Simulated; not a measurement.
# Narrow C nanotubes: metal or semiconductor?

Which of these narrow tubes have a gap, and does the rule that (n − m) divisible by 3 makes a metal hold at such curvature?

**Method.** Plane waves with PAW datasets, Fermi-Dirac smearing of 0.05 eV, PBE, about 7 Å of vacuum, atoms and period relaxed. G is the thermal average of the open channels at 300 K, off whole numbers where a band edge lies near the Fermi level; a dash marks tubes run for bands alone. Diameters are those of the rolled flat sheet, a√(n² + nm + m²)/π with a = 2.46 Å.

The runs side by side:

| (n,m) | diameter (Å) | (n − m) mod 3 | gap (eV) | G (G₀) |
| --- | --- | --- | --- | --- |
| (2,2) | 2.71 | 0 | 0.00 | 1.83 |
| (3,1) | 2.82 | 2 | 0.00 | - |
| (4,0) | 3.13 | 1 | 0.00 | - |
| (4,1) | 3.59 | 0 | 0.00 | 4.00 |
| (5,0) | 3.92 | 2 | 0.00 | - |
| (3,3) | 4.07 | 0 | 0.00 | 2.00 |
| (4,2) | 4.14 | 2 | 0.22 | - |
| (6,0) | 4.70 | 0 | 0.00 | - |
| (5,2) | 4.89 | 0 | 0.00 | - |
| (7,0) | 5.48 | 1 | 0.19 | - |
| (6,3) | 6.22 | 0 | 0.06 | - |
| (8,0) | 6.26 | 2 | 0.58 | - |
| (9,0) | 7.05 | 0 | 0.10 | - |
| (10,0) | 7.83 | 1 | 0.76 | - |
| (11,0) | 8.61 | 2 | 0.91 | - |
| (12,0) | 9.40 | 0 | 0.04 | - |

What this shows: The gap runs from 0.00 to 0.91 eV, largest for (11,0). Zone folding predicts a gap where (n − m) is not divisible by 3, yet (3,1), (4,0) and (5,0) come out without one, as strong curvature mixes σ* into the π* band and pulls it down. Of the tubes that the rule calls metals, (6,3), (9,0) and (12,0) keep a small gap, which curvature opens.

**Limits.** Kohn-Sham gaps of isolated tubes; no spin, no spin-orbit coupling, no excitons. Runs on some systems are kept out of this data set and are not in the table, so it may lack members of the series.

Wall times in the study that this comes from, which may hold more runs than are used here (PBE, C, cutoff 420 eV), on shared hosts:

| run | atoms | k-mesh | hardware | runs | wall time |
| --- | --- | --- | --- | --- | --- |
| cell relaxation | 8 | 1×1×33 | 8 threads of AMD EPYC 9R45 (Zen 5) | 1 | 10 s |
| SCF, transmission, bands and DOS | 8 | 1×1×31 | 8 threads of AMD EPYC 9R45 (Zen 5) | 1 | 59 s |
| cell relaxation | 28 to 52 | 1×1×6 to 1×1×13 | 8 threads of Arm Neoverse V1 | 2 | 34 s to 7.8 min each |
| SCF, bands and DOS | 52 | 1×1×6 | 8 threads of Arm Neoverse V1 | 1 | 6 min |
| cell relaxation | 16 to 48 | 1×1×19 | 4 threads of Arm Neoverse V1 | 6 | 24 s to 3.4 min each |
| SCF, bands and DOS | 16 to 48 | 1×1×19 | 4 threads of Arm Neoverse V1 | 6 | 24 s to 5.9 min each |
| SCF, transmission, bands and DOS | 28 | 1×1×13 | 8 threads of Arm Neoverse V1 | 1 | 25 min |
| cell relaxation | 12 | 1×1×33 | 8 threads of Arm Neoverse V2 | 1 | 8.1 s |
| SCF, transmission, bands and DOS | 12 | 1×1×33 | 8 threads of Arm Neoverse V2 | 1 | 23 min |
| cell relaxation | 52 to 56 | 1×1×8 to 1×1×10 | 4 threads of Intel Xeon Platinum 8488C (Sapphire Rapids) | 2 | 1.7 min each |
| SCF, bands and DOS | 52 to 56 | 1×1×8 to 1×1×10 | 4 threads of Intel Xeon Platinum 8488C (Sapphire Rapids) | 2 | 3.5 to 3.6 min each |
| cell relaxation | 84 | 1×1×8 | 4 threads of AMD EPYC 9R14 (Zen 4) | 1 | 3.1 min |
| SCF, bands and DOS | 84 | 1×1×8 | 4 threads of AMD EPYC 9R14 (Zen 4) | 1 | 13 min |
| cell relaxation | 36 | 1×1×19 | 4 threads of Arm Neoverse N1 | 1 | 2.9 min |
| SCF, bands and DOS | 36 | 1×1×19 | 4 threads of Arm Neoverse N1 | 1 | 4.1 min |
| cell relaxation | 40 to 44 | 1×1×19 | 4 threads of Arm Neoverse V2 | 2 | 94 s to 2.1 min each |
| SCF, bands and DOS | 40 to 44 | 1×1×19 | 4 threads of Arm Neoverse V2 | 2 | 2.7 to 3.5 min each |
